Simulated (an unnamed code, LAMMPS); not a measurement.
# Ionic liquid Pyr13+ FSI- on graphene at 300 K (204 atoms) in motion, part 3 of 3

Aim: follow ionic liquid Pyr13+ FSI- on graphene at 300 K (204 atoms) for a short time with forces from DFT, then look at structure and electrons in the last frame.

unnamed code; Kohn-Sham DFT, RPBE+D3(BJ), PAW (set soft_2), plane waves.

The cell: 92 C, 8 N, 72 H, 8 S, 16 O and 8 F. The network of contacts between molecules at the start is that of the classical potential that made the cell. One k-point is far too coarse for the carbon or group-IV sheet, and it can put spurious forces of up to about 1 eV/Å on the sheet's atoms. Sampling is at Γ alone, for a cell whose shortest periodic width is 12 Å.

So far, density (g/cm³): step 5 (distances and neighbours late in the run) 1.56.

### Step 6. Single point at the last frame

The last frame is solved once more, with the analyses that the dynamics left out.

Contents of input.yaml:

```yaml
crystal:
  lattice:
    - [12.3, 0.0, 0.0]
    - [0.0, 12.78253, 0.0]
    - [0.0, 0.0, 13.20208]
  atoms:
    - { symbol: C, position: [0.99771, 0.99888, 0.0059] }
    - { symbol: C, position: [0.10052, 0.05556, 0.00437] }
    - { symbol: C, position: [0.0978, 0.1683, 0.00413] }
    - { symbol: C, position: [0.00021, 0.22284, 0.00133] }
    - { symbol: C, position: [0.99878, 0.33282, 0.99616] }
    - { symbol: C, position: [0.09854, 0.38993, 0.99967] }
    - { symbol: C, position: [0.09801, 0.49701, 0.99556] }
    - { symbol: C, position: [0.99875, 0.55524, 0.99805] }
    - { symbol: C, position: [0.99929, 0.66934, 0.99584] }
    - { symbol: C, position: [0.09699, 0.7227, 0.99942] }
    - { symbol: C, position: [0.10136, 0.83287, 0.99805] }
    - { symbol: C, position: [0.99865, 0.88882, 0.99957] }
    - { symbol: C, position: [0.19984, 0.00054, 0.00185] }
    - { symbol: C, position: [0.29773, 0.05781, 0.00049] }
    - { symbol: C, position: [0.30089, 0.16944, 0.00148] }
    - { symbol: C, position: [0.19841, 0.22209, 0.00208] }
    - { symbol: C, position: [0.19841, 0.33318, 0.00218] }
    - { symbol: C, position: [0.29872, 0.38851, 0.00654] }
    - { symbol: C, position: [0.30159, 0.49834, 0.007] }
    - { symbol: C, position: [0.20031, 0.5569, 0.99703] }
    - { symbol: C, position: [0.19797, 0.66499, 0.00264] }
    - { symbol: C, position: [0.30004, 0.72267, 0.00108] }
    - { symbol: C, position: [0.29958, 0.83433, 0.00231] }
    - { symbol: C, position: [0.20037, 0.88769, 0.00581] }
    - { symbol: C, position: [0.39995, 0.00196, 0.99904] }
    - { symbol: C, position: [0.49914, 0.05524, 0.99569] }
    - { symbol: C, position: [0.49876, 0.16405, 0.99926] }
    - { symbol: C, position: [0.39912, 0.22247, 0.00349] }
    - { symbol: C, position: [0.40117, 0.3334, 0.00823] }
    - { symbol: C, position: [0.49891, 0.38799, 0.01277] }
    - { symbol: C, position: [0.49942, 0.50028, 0.01096] }
    - { symbol: C, position: [0.40113, 0.55479, 0.01128] }
    [... 166 atom lines left out ...]
    - { symbol: O, position: [0.38559, 0.87097, 0.59059] }
    - { symbol: F, position: [0.33811, 0.83345, 0.77119] }
    - { symbol: S, position: [0.6303, 0.93069, 0.70044] }
    - { symbol: O, position: [0.64452, 0.03268, 0.74055] }
    - { symbol: O, position: [0.65771, 0.92625, 0.59371] }
    - { symbol: F, position: [0.7168, 0.8575, 0.75895] }
kpoints:
  mp_grid: { grid: [1, 1, 1] }
hamiltonian:
  xc: rpbe
  dispersion: d3bj
scf:
  occupations: { method: fermi_dirac, width: 0.025 }
output:
  forces: true
  stress: true
  populations: true
  dos:
    method: { smearing: { sigma: 0.15 } }
    de: 0.1
    projected:
      site_lists:
        C: [C]
        F: [F]
        H: [H]
        "N": ["N"]
        O: [O]
        solid: [0, 1, 2, 3, 4, 5, 6, 7, 8, 9, 10, 11, 12, 13, 14, 15, 16, 17, 18, 19, 20, 21, 22, 23, 24, 25, 26, 27, 28, 29, 30, 31, 32, 33, 34, 35, 36, 37, 38, 39, 40, 41, 42, 43, 44, 45, 46, 47, 48, 49, 50, 51, 52, 53, 54, 55, 56, 57, 58, 59]
  eigenvalues: true
  write_density: true
  write_potential: true
  volumetric_format: npy
  elf: true
```

Launch:

```console
$ dft run input.yaml --threads 4 --pin off --max-ram 8192MiB --backend cpu --events-out ev --progress --plain --runs-dir out
```

Numbers of over 12 decimals in the logs are rounded to 6 here.

The log of the run:

```text
[...]
Crystal: 204 atoms, lattice volume = 2075.699 Å³
Basis set: ecut = 420 eV, 40531 PW (Γ), exchange–correlation on 180×180×180 points (8 copies of the dense FFT grid, shifted against one another)
Bands: 544, of which v1, the nominal top of the filled ones, is band 340 counted from 1 (339 counted from 0)
Symmetry: 1 space group operations
[...]
k-points: 1
[...]
SCF iter   1: F=—  HF=-50317.262665 eV  |F-HF|=—  |Δ(HF+E_count)|=         —  Δρ=5.84e-3  dr2=8.02e-1  ethr=1.77e-3  ⟨swp⟩=7.0  Hψ=2622  notcnv=0  defer=78
[...]
SCF iter  11: F=-50317.069612 eV  HF=-50317.069612 eV  |F-HF|=1.54e-8  |Δ(HF+E_count)|=   2.49e-8  Δρ=1.24e-6  dr2=2.95e-8  ethr=1.47e-11  ⟨swp⟩=21.0  Hψ=5371  notcnv=0
SCF 1 converged in 11 iterations: F = -50317.069612 eV  dr2 = 2.95e-8
[...]
SCF converged after 11 iterations
Free energy (F): -50317.069612 eV
[...]
Internal energy: -50317.069612 eV  (E = F + TS)
E sigma→0 (E₀):  -50317.069612 eV
Fermi energy:    3.266135 eV
[...]
--- Forces (eV/Å), atoms counted from 1 ---
  atom   1  C      0.67080243     1.42089806    -0.81762512
  atom   2  C     -1.65031024     0.06006938     0.16042823
  atom   3  C      1.42165503    -1.68135421    -0.19684206
  atom   4  C     -0.97773678     0.19403892    -0.19994284
  atom   5  C      0.68616589    -0.03872039     0.19320948
  atom   6  C      0.04991542    -1.82603075    -0.37220068
  atom   7  C      0.93010527     3.22815314     0.34254413
  atom   8  C     -0.10696225     0.25883305    -0.71856056
  atom   9  C     -1.99925762    -2.09414808     0.39982337
  atom  10  C      1.76699147    -0.11009071    -0.15764991
  atom  11  C     -1.45886194     0.60394319     0.74752172
  atom  12  C      0.76440911    -0.33403211     0.38400890
  atom  13  C     -0.27126118    -0.26360640     0.43158022
  atom  14  C      1.66269522    -0.38180110    -0.03007480
[...]
atom 203  O      0.16100154    -0.74100738    -0.66047153
  atom 204  F     -0.64429491     0.11939091    -0.19545123
  max |Σ_I F_I| component: 1.01e-4 eV/Å
--- Stress (GPa, compression-positive) ---
        2.784171       0.452664      -0.045254
        0.452664       2.836538      -0.303404
       -0.045254      -0.303405       0.318891
  P = ⅓ Tr σ = 1.9799 GPa (19.799 kbar)
--- Band table (eV) ---
[...]
--- Löwdin populations: 204 sites ---
  site symbol       q [e]
     0      C      3.9719
     1      C      3.9709
     2      C      3.9662
[...]
203      F      7.3841
  spilling = 0.014273 (of n_electrons = 680.000000)
```

Run time: 63 s. Hardware: 4 threads of Arm Neoverse V2, shared host; peak memory 3.2 GiB; 4.1 min of CPU time.

Numbers from this run:

| Property | Result |
| --- | --- |
| free energy | -50317.0696 eV |
| free energy per atom | -246.6523 eV/atom |
| SCF cycles | 11 |
| pressure | 1.98 GPa |
| r.m.s. force component | 0.8744 eV/Å |
| longest force | 4.441 eV/Å |
| Fermi energy | 3.266 eV |
| spilling of the projection | 0.01427 |

Neighbours are counted within 1.85 Å (C-C), 1.34 Å (C-H), 1.79 Å (C-N), 1.93 Å (O-S), 1.98 Å (F-S), 2.12 Å (N-S), the cutoffs taken from the dynamics.

Length of the force by element and coordination:

```csv
element,coordination,atoms,mean length of the force (eV/Å),spread,least,most
C,all,92,1.51,0.735,0.227,3.38
C,3,60,1.38,0.700,0.227,3.38
C,4,32,1.76,0.736,0.457,3.28
F,all,8,1.13,0.286,0.651,1.44
H,all,72,0.984,0.521,0.259,3.06
N,all,8,1.70,0.924,0.573,3.17
N,2,4,1.93,1.17,0.573,3.17
N,4,4,1.48,0.489,0.909,2.26
O,all,16,1.24,0.537,0.649,2.61
S,all,8,2.30,0.894,1.53,4.44
```

Löwdin charges by element and coordination (they lack the spilled electrons, 0.048 e an atom on average):

```csv
element,coordination,atoms,mean charge (e),spread,least,most
C,all,92,-0.0625,0.150,-0.461,0.0526
C,3,60,0.04,0.0061,0.0281,0.0526
C,4,32,-0.255,0.0916,-0.461,-0.143
F,all,8,-0.412,0.0205,-0.456,-0.384
H,all,72,0.199,0.0202,0.152,0.243
N,all,8,-0.384,0.500,-0.902,0.128
N,2,4,-0.883,0.0212,-0.902,-0.849
N,4,4,0.115,0.0073,0.110,0.128
O,all,16,-0.734,0.0277,-0.799,-0.693
S,all,8,2.41,0.0411,2.35,2.48
```

By region:

```csv
region,atoms,mean length of the force (eV/Å)
solid,60,1.38
liquid,144,1.30
```

Density of states as counts of states in windows of 1 eV (from the Fermi level), total and the larger projections:

```csv
from (eV),to (eV),total,C p,solid,O p,H s,F p,C s
-14,-13,24.9,6.5,9.9,0.2,2.2,0.6,8.7
-13,-12,14.6,9.3,12.5,0.0,0.5,0.0,4.4
-12,-11,25.2,8.9,5.3,0.2,4.9,1.0,7.2
-11,-10,23.1,9.7,9.7,0.8,1.7,3.2,3.3
-10,-9,36.2,18.4,13.9,1.2,3.4,2.4,4.7
-9,-8,39.7,16.2,8.7,6.4,3.7,2.4,1.7
-8,-7,61.4,35.8,25.0,6.5,5.5,4.2,2.2
-7,-6,65.1,38.3,23.3,4.4,7.0,9.6,1.0
-6,-5,85.1,44.9,22.8,9.6,10.2,12.8,1.2
-5,-4,72.4,35.1,17.3,17.6,10.0,3.7,0.4
-4,-3,44.6,19.4,17.3,18.1,1.5,2.5,0.0
-3,-2,25.5,11.5,11.3,9.2,0.0,0.7,0.0
-2,-1,11.2,7.3,7.3,2.1,0.0,0.1,0.0
-1,0,2.2,2.1,2.1,0.0,0.0,0.0,0.0
0,1,1.3,1.3,1.3,0.0,0.0,0.0,0.0
1,2,15.9,15.3,15.3,0.0,0.0,0.0,0.0
2,3,4.2,0.9,0.8,0.3,0.6,0.3,0.3
3,4,29.6,10.0,7.8,1.9,4.4,1.3,1.4
4,5,47.0,18.3,12.5,2.2,6.7,0.6,2.2
```

Between -26 and -14 eV lie 136 more states.

Not all projections were asked for or kept, so they needn't add up to the total.

The levels nearest the highest filled one (over half full), pooled over k-points and spins:

```csv
level less the highest filled one (eV),occupation
-0.885,2
-0.685,2
-0.515,2
-0.428,2
-0.019,2
0,2
2.02,0
2.03,0
2.26,0
2.36,0
2.65,0
2.71,0
```

Planar average of the electrostatic potential energy along the normal, with the Fermi level as zero, after a running mean with a triangular window 4 Å wide at its base:

```csv
height (Å),potential energy (eV)
0.0,-9.27
0.4,-8.12
0.7,-6.38
1.2,-3.53
1.5,-1.79
1.9,0.05
2.2,0.40
2.6,-0.28
2.9,-1.09
3.4,-2.28
3.7,-2.84
4.1,-3.16
4.5,-2.94
4.8,-2.58
5.3,-1.77
5.6,-1.17
6.0,-0.43
6.3,-0.11
6.7,0.10
7.0,0.01
7.5,-0.51
7.8,-1.03
8.2,-1.85
8.5,-2.31
8.9,-2.70
9.4,-2.52
9.7,-2.03
10.1,-0.80
10.4,0.13
10.9,1.22
11.1,1.27
11.6,-0.13
11.9,-1.81
12.3,-4.84
12.6,-6.87
13.1,-9.04
```

Valence density in the cb plane at fractional x = 0.005, with atoms of C and H and F and O and S within 0.2 Å of it. It is the smooth field of the valence electrons, not physical close to the nuclei.

Ten steps, logarithmic in the rise over the least value, from '0' (0.00 × 1e0 e/Å³) to '9' (9.10 × 1e0 e/Å³), each cell a mean:
```
66421000001121000000012211122210000245
66421000001221000000001110001000000246
66421000000110000000011111000000001246
55310000000000000000135543222210000135
32110000000001100000258865455421000112
32210000000012210000257766445421000123
55310000000001110000123445555421000235
65420000000000000000001123565421001246
65420000000000001221011123566531001246
65420000000000011221123344565421001246
66421000000000111111234445555310001246
54310000000000000000123334566531000235
32110000122100000000001123688742000123
32110013676310000000000012578631000122
54310024898520111000000001244310000235
65421013676432343210000000000000001246
65420001344444676310002221000000001246
66421001345544566310124642100000001246
66421012567643332111245653111000001246
55311012577642110013566654321111000135
32210002355421000013556555544444310112
22210000112110000001233345566666521012
55321000000000000000011222345554311134
66421000000000000000012221235432101245
```
Columns run along c (13.2 Å), rows up along b (12.8 Å). Atoms in or near the plane, at fractional coordinates: C at (0.01, 0.00), C at (0.00, 0.22), C at (0.00, 0.33), C at (0.00, 0.56), C at (0.00, 0.67), C at (0.00, 0.89), C at (0.60, 0.17), H at (0.61, 0.25), H at (0.83, 0.09), F at (0.24, 0.38), O at (0.73, 0.45), S at (0.70, 0.75).

ELF in the cb plane at fractional x = 0.005, with atoms of C and H and F and O and S within 0.2 Å of it. It is the smooth field of the valence electrons, not physical close to the nuclei.

Values in units of 1e-1, 13 rows by 16 columns, each cell a mean:
```
7.3 5.4 0.7 1.0 8.1 9.6 3.3 0.0 2.7 6.1 2.5 3.0 5.1 0.6 2.1 7.0
4.6 4.4 0.6 0.3 3.6 3.5 0.5 0.0 1.5 4.1 2.6 0.9 0.5 0.1 2.1 5.5
1.8 0.8 0.1 0.0 0.2 3.6 4.1 0.3 4.8 7.9 6.8 3.8 3.2 0.5 0.3 1.5
4.5 2.9 0.3 0.0 0.2 3.3 4.1 0.4 2.1 5.3 5.2 4.6 4.0 0.5 1.5 4.6
6.1 4.6 0.5 0.0 0.1 0.1 1.2 5.1 0.8 1.1 2.8 6.9 7.0 1.8 2.4 6.5
5.0 5.0 0.5 0.0 0.3 0.4 1.0 3.4 2.4 5.9 5.1 5.7 3.9 0.5 2.3 5.8
3.6 1.9 0.2 0.8 0.8 0.2 0.3 0.1 1.9 3.5 4.0 6.8 6.9 2.2 0.8 3.2
3.0 1.2 1.6 7.1 7.3 1.5 0.9 0.7 0.1 0.2 2.9 7.8 7.5 2.0 0.7 2.6
4.9 3.9 1.1 5.4 5.4 3.3 7.0 5.3 0.4 3.4 2.4 1.5 1.2 0.2 2.8 5.7
6.3 4.5 0.6 4.2 6.5 4.9 7.4 5.1 1.8 9.0 8.5 0.6 0.4 0.1 2.4 6.7
4.6 3.0 1.9 8.0 7.1 4.5 1.4 1.8 7.7 5.8 5.7 1.5 1.1 1.7 1.4 4.6
1.4 0.6 0.6 5.6 6.7 3.0 0.1 2.3 6.6 4.3 5.0 6.3 6.2 9.1 2.2 1.0
4.5 4.8 0.7 0.1 0.9 1.7 0.3 0.0 1.3 3.9 1.8 5.2 7.4 5.3 1.6 5.1
```
Columns run along c (13.2 Å), rows up along b (12.8 Å). Atoms in or near the plane, at fractional coordinates: C at (0.01, 0.00), C at (0.00, 0.22), C at (0.00, 0.33), C at (0.00, 0.56), C at (0.00, 0.67), C at (0.00, 0.89), C at (0.60, 0.17), H at (0.61, 0.25), H at (0.83, 0.09), F at (0.24, 0.38), O at (0.73, 0.45), S at (0.70, 0.75).

Mean Löwdin charges: C -0.06, F -0.41, H +0.20, N -0.38, O -0.73, S +2.41 e (they miss 1.4 % of the electrons, so they add up to more than the cell's charge).

Local excerpt of 12 atoms (numbers count through the whole input) about S179, which bears the longest force; x, y, z are measured from there.

```csv
atom,x,y,z,distance (Å),bonds,Löwdin charge (e),Fx,Fy,Fz (eV/Å)
S179,0.00,0.00,0.00,0.00,4,2.48,-0.49,-0.95,-4.31
O181,-0.67,-0.29,1.20,1.40,1,-0.69,-1.08,-0.25,1.99
O180,-0.44,-0.55,-1.28,1.46,1,-0.80,-0.96,-0.55,0.33
N178,1.50,-0.27,0.10,1.53,2,-0.90,2.62,0.08,1.77
F182,-0.16,1.52,-0.35,1.57,1,-0.39,-0.08,1.15,0.56
S183,2.43,0.08,-1.10,2.67,4,2.37,0.92,-1.05,-1.13
H98,1.33,-2.69,0.36,3.02,1,0.16,-0.69,-2.18,0.26
O184,2.43,1.45,-1.53,3.21,1,-0.72,-0.29,0.91,-0.54
H168,-0.20,0.76,-3.23,3.33,1,0.23,-0.20,-0.94,0.25
H158,-2.41,0.95,-2.12,3.35,1,0.23,0.49,0.19,-0.89
O185,2.41,-0.96,-2.16,3.38,1,-0.76,0.24,0.52,0.95
H100,0.07,-3.04,-1.63,3.45,1,0.18,0.72,-0.77,0.32
```

The column of bonds counts only the pairs C-C within 1.85 Å, C-H within 1.34 Å, C-N within 1.79 Å, O-S within 1.93 Å, F-S within 1.98 Å, N-S within 2.12 Å; other neighbours, such as metal atoms beside each other in a compound, aren't counted, and periodic images can show an atom twice.

### Step 7. Outcome

```json
{"mean temperature, second half": "302.2 K", "temperature swing, second half": "11.49 K", "slope of the conserved energy against time, by least squares": "0.0888 meV/atom/ps", "free energy per atom": "-246.6523 eV/atom", "pressure": "1.98 GPa", "r.m.s. force component": "0.8744 eV/Å", "wall time of the 3 DFT runs": "27 min"}
```

**Reading.** Over the second half of 40 fs the temperature averages 302 K with swings of 11 K r.m.s. The conserved energy stays within 0.053 meV/atom, peak to peak. The run spans 0.04 ps, too short for its means to be equilibrium values. Counting bonds as in the table, 65 % of C atoms have 3, all F atoms have 1, all H atoms have 1 and 50 % of N atoms have 2 and as many 4 bonded neighbours. No gap is quoted: the bands of a honeycomb sheet meet or nearly meet at one point of the zone, so the spacing of levels depends on whether the mesh holds it and on how the neighbours disturb the sheet.

Caveats: The network of contacts between molecules at the start is that of the classical potential that made the cell; DFT moved the atoms only locally, and no bond changed. The pressure of 2.0 GPa is that of one thermal frame at a volume set beforehand, without the kinetic term and with the strain of bonds inside molecules.

[Logs are printed without paths, hosts, clocks, repeated set-up lines and the standing remarks that a program may print on its own settings, such as how far it seeks lower states.]

[Hosts, paths, dates, database ids (printed as entryN), source tags and the programs' standing remarks are cut or masked in the printed files.]
